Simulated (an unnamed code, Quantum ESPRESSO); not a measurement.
# Calculated records

## Mode couplings of MgTl in the Bh ordering in a second program

Symmetry: P-6m2, No. 187, hexagonal system. The conventional cell has a = 3.466 Å, b = 3.466 Å, c = 4.992 Å, α = 90.00°, β = 90.00°, γ = 120.00°. Nearest to Mg lie 6 Tl at 3.20 Å and 6 Mg at 3.47 Å. Nearest to Tl lie 6 Mg at 3.20 Å and 6 Tl at 3.47 Å. Farther neighbours are not listed.

```xyz
2
Lattice="3.4657 0.0000 0.0000 -1.7329 3.0014 0.0000 0.0000 0.0000 4.9920" Properties=species:S:1:pos:R:3 pbc="T T T"
Mg    0.0000    2.0009    1.2480
Tl    1.7329    1.0005    3.7440
```

```yaml
method: DFT PBE, scalar-relativistic, plane waves, PAW (and 1 further level or step)
program: the unnamed code and Quantum ESPRESSO 7.5
settings_of_one_run: cutoff 420 eV, 6×6×4 k-mesh, Fermi-Dirac occupations, smearing width 0.1 eV, 8×8×8 scattering mesh, electron occupations off, 2×2×2 q-mesh
notes: The structure was built from a prototype and need not be the compound’s stable phase. The program’s warnings: eigensolver not converged. The resistivity is not converged: the component that moves most changes by 289 % between the two finest meshes at 300 K. No spin–orbit coupling, which matters for Tl. The structure is a hand-built model. In the run quoted no mode is imaginary at the wavevectors of the 2×2×2 mesh; wavevectors off that mesh are interpolated. Only scattering by harmonic phonons counts; impurities, grain boundaries and thermal expansion are left out. The structure was built by hand as an ordered model, and its stability against other phases was not tested.
run: PBE, q 2×2×2, k 6×6×4, scattering 8×8×8 (Fermi–Dirac smearing of 0.1 eV)
coupling_constant_lambda: 0.647
log_mean_phonon_energy_omega_log: 7.11 meV
states_at_the_fermi_level: 0.421 states/eV/spin/cell
resistivity_at_300_k: 10.2, 10.2, 9.52 μΩ cm (xx, yy, zz)
drude_plasma_energy: 8.05 eV
resistivity_times_mean_free_path: 9.69, 9.69, 10.2 × 10⁻¹⁶ Ω m² (xx, yy, zz)
change_between_its_two_finest_scattering_meshes: λ 2 %, resistivity at 300 K 289 %
time_of_that_run: 38 s
coupling_lambda_by_gaussian_sums_at_0p2_ev_quantum_espresso_gbrv_cutoff_707_ev_q_2x2x2_k_8x8x4: 0.532
```

On the last rung that gave a resistivity at the base settings (q 2×2×2, k 6×6×4, scattering 8×8×8), MgTl in the Bh ordering has λ = 0.65 and a phonon-limited resistivity of 9.98 μΩ cm at 300 K. Under gradient-corrected functionals ph.x can misplace modes where the density is low; no frozen-phonon run checks these frequencies.

Measured cost of this study's runs, whether or not they are used above (PBE, MgTl, 2 atoms), on shared hosts:

| program | run | k-mesh | cutoff | q-mesh | dense mesh | hardware | runs | wall time |
| --- | --- | --- | --- | --- | --- | --- | --- | --- |
| unnamed code | SCF | 6×6×4 | 420 eV | – | – | 4 threads of Arm Neoverse V1 | 1 | 0.66 s |
| unnamed code | cell relaxation | 12×12×6 | 420 eV | – | – | 4 threads of Arm Neoverse V1 | 2 | 5.8 to 11 s each |
| unnamed code | DFPT phonons and electron-phonon coupling | 6×6×4 | 420 eV | 2×2×2 | 8×8×8 | 4 threads of Arm Neoverse V1 | 1 | 38 s |

Each time is that of one step. Some steps read the files of earlier runs, which need not all be listed here.

[Logs are printed without paths, hosts, clocks, repeated set-up lines and the standing remarks that a program may print on its own settings, such as how far it seeks lower states.]

[Hosts, paths, dates, database ids (printed as entryN), source tags and the programs' standing remarks are cut or masked in the printed files.]
